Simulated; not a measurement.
**Sensitivity of the G0W0 gap of SnSeS (1T monolayer (Janus))**

A base run on SnSeS (1T monolayer (Janus)), then changed inputs.

Program: an electronic-structure code. Level of theory: G0W0 on PBE, plane waves, PAW; PAW set soft_1. Results are calculated unless marked as measured.

Report form: the programs' logs are mostly left out.

In doubt: GW ran without a cut-off Coulomb interaction for the vacuum (step 4), so the values of those runs are not to be relied on.

## 1. The starting structure

The cell holds 3 atoms: 1 Sn, 1 S and 1 Se. Cell: a = 3.788 Å, b = 3.788 Å, c = 29.300 Å, α = 90.0°, β = 90.0°, γ = 120.0°. Vacuum lies along c.

Coordinates:

```cif
data_structure
_symmetry_space_group_name_H-M 'P 1'
_symmetry_Int_Tables_number 1
_cell_length_a 3.7883
_cell_length_b 3.7883
_cell_length_c 29.3000
_cell_angle_alpha 90.000
_cell_angle_beta 90.000
_cell_angle_gamma 120.000
_cell_volume 364.16
loop_
_atom_site_label
_atom_site_type_symbol
_atom_site_fract_x
_atom_site_fract_y
_atom_site_fract_z
_atom_site_occupancy
Sn1 Sn 0.00000 0.00000 0.50267 1
S2 S 0.33333 0.66667 0.55238 1
Se3 Se 0.66667 0.33333 0.44762 1
```

The structure was relaxed with PBE. The runs that relaxed it are not among those shown. The Coulomb interaction is cut off across the vacuum.

## 2. The base run: 3×3×1 mesh, 328 empty bands, screening to 54 eV, PAW set soft_1 files

G0W0 replaces the xc potential by the self-energy, built once from these orbitals. Only a window of levels is corrected, while the sums run over the empty bands that the input names. This step takes PAW set soft_1 files.

Input file input.yaml:

```yaml
crystal:
  lattice:
    - [3.7883324457, 0.0, 0.0]
    - [-1.8941662229, 3.280792136, 0.0]
    - [0.0, 0.0, 29.3]
  atoms:
    - { symbol: Sn, position: [0.0, 0.0, 0.5026720531] }
    - { symbol: S, position: [0.3333333333, 0.6666666667, 0.5523797942] }
    - { symbol: Se, position: [0.6666666667, 0.3333333333, 0.4476202058] }
  periodic: [true, true, false]
kpoints:
  mp_grid: { grid: [3, 3, 1] }
hamiltonian:
  xc: pbe
  pseudopotentials: { kind: paw, paw: { folder: soft_1 } }
scf:
  occupations: { method: fixed }
gw:
  n_empty_bands: 328
  ecut_chi: 54.0
  qp_bands: [v2, c2]
  qp_kpoints: band_edges
  screening: { model: contour_deformation }
```

Started as:

```bash
$ dft run input.yaml --threads 8 --pin off --max-ram 17510MiB --backend cpu --events-out ev --progress --plain --runs-dir out
```

The job ended after 27 s (8 threads of Arm Neoverse V1, shared host; peak memory 2.4 GiB; 3 min of CPU time).

Numbers from this step:

| Item | Value |
| --- | --- |
| bands summed | 346 |
| plane waves in the screening matrix | 323 |
| q-points in the mesh | 9 |
| G0W0 gap on the mesh | 2.201 eV |
| k of the valence top | 0, 0, 0 |
| k of the conduction bottom | 0, 0.3333, 0 |
| starting gap on the mesh | 1.448 eV |
| Z at the valence top | 0.6990 |
| Z at the conduction bottom | 0.7238 |
| least direct G0W0 gap on the computed points | 2.376 eV |

The gap on the mesh goes from 1.45 eV to 2.20 eV, a correction of +0.75 eV. Between the two edge states, bare exchange in place of the xc potential would open the gap by 6.18 eV, and correlation takes back 5.43 eV.

## 3. Variant: taller cell

The cell differs from the one that the last finished run ended in (c 29.300 → 41.300 Å).

input.yaml, the sections that differ from step 2:

```yaml
crystal:
  lattice:
    - [3.7883324457, 0.0, 0.0]
    - [-1.8941662229, 3.280792136, 0.0]
    - [0.0, 0.0, 41.3]
  atoms:
    - { symbol: Sn, position: [0.0, 0.0, 0.5018956696] }
    - { symbol: S, position: [0.3333333333, 0.6666666667, 0.5371604835] }
    - { symbol: Se, position: [0.6666666667, 0.3333333333, 0.4628395165] }
  periodic: [true, true, false]
gw:
  n_empty_bands: 462
  ecut_chi: 54.0
  qp_bands: [v2, c2]
  qp_kpoints: band_edges
  screening: { model: contour_deformation }
# kpoints, hamiltonian, scf: as in step 2
```

Run time: 63 s. Hardware: 8 threads; peak memory 4.4 GiB; 7.4 min of CPU time.

The G0W0 gap on the mesh is 2.201 eV.

Against the base:

```tsv
setting	base	variant
empty bands	328	462
cell height (Å)	29.3	41.3
```

```tsv
quantity	variant	base
starting gap on the mesh	1.448	1.448
G0W0 gap on the mesh	2.201	2.201
least direct G0W0 gap on the computed points	2.377	2.376
Z at the valence top	0.699	0.699
Z at the conduction bottom	0.724	0.724
```

## 4. Variant: repeated sheets, Coulomb interaction not cut

The cell differs from the one that the last finished run ended in (c 41.300 → 19.000 Å).

input.yaml, the sections that differ from step 3:

```yaml
crystal:
  lattice:
    - [3.7883324457, 0.0, 0.0]
    - [-1.8941662229, 3.280792136, 0.0]
    - [0.0, 0.0, 19.0]
  atoms:
    - { symbol: Sn, position: [0.0, 0.0, 0.5041205871] }
    - { symbol: S, position: [0.3333333333, 0.6666666667, 0.5807751563] }
    - { symbol: Se, position: [0.6666666667, 0.3333333333, 0.4192248437] }
  periodic: [true, true, true]
gw:
  n_empty_bands: 212
  ecut_chi: 54.0
  qp_bands: [v2, c2]
  qp_kpoints: band_edges
  screening: { model: contour_deformation }
# kpoints, hamiltonian, scf: as in step 3
```

Wall time 8.5 s (8 threads); peak memory 1.2 GiB.

Against the base:

```tsv
setting	base	variant
empty bands	328	212
cell height (Å)	29.3	19.0
Coulomb cut-off	across the vacuum	none
```

```tsv
quantity	variant	base
starting gap on the mesh	1.446	1.448
G0W0 gap on the mesh	2.181	2.201
least direct G0W0 gap on the computed points	2.376	2.376
Z at the valence top	0.701	0.699
Z at the conduction bottom	0.726	0.724
```

## 5. Outcome

| Quantity | Value |
| --- | --- |
| base | 2.20 eV, 27 s |
| taller cell | 2.20 eV, 63 s |
| repeated sheets, Coulomb interaction not cut | 2.18 eV, 8.5 s |

What this shows: Taller cell: the gap moves by +0.00 eV and the time by a factor of 2.4. The variant differs from the base in empty bands and cell height together, so the change can't be laid to one of them. Repeated sheets, Coulomb interaction not cut: the gap moves by −0.02 eV and the time by a factor of 0.32; such settings are too crude to quote. The variant differs from the base in empty bands, cell height and Coulomb cut-off together, so the change can't be laid to one of them. All runs here use a coarse mesh and modest cutoffs; they test settings and are not final values. Mesh or cutoff lie under what a gap needs, so these runs test behaviour and cost; their gaps are not to be quoted. The mesh in the plane is coarse for a sheet; gap and any exciton binding can still move on denser ones. The many-body steps are scalar-relativistic: spin-orbit coupling is not in them.

[Paths, hosts, dates, memory and timing lines, banners, echoed tables and standing remarks are left out of the program output.]

[Logs are printed without paths, hosts, clocks, repeated set-up lines and the standing remarks that a program may print on its own settings, such as how far it seeks lower states.]

[Runs of the session that timed out or met a known fault of the program may be left out.]

[Cells called generated may have been cut or substituted from an entry of the Crystallography Open Database or the Materials Project.]

[Hosts, paths, dates, database ids (printed as entryN), source tags and the programs' standing remarks are cut or masked in the printed files.]
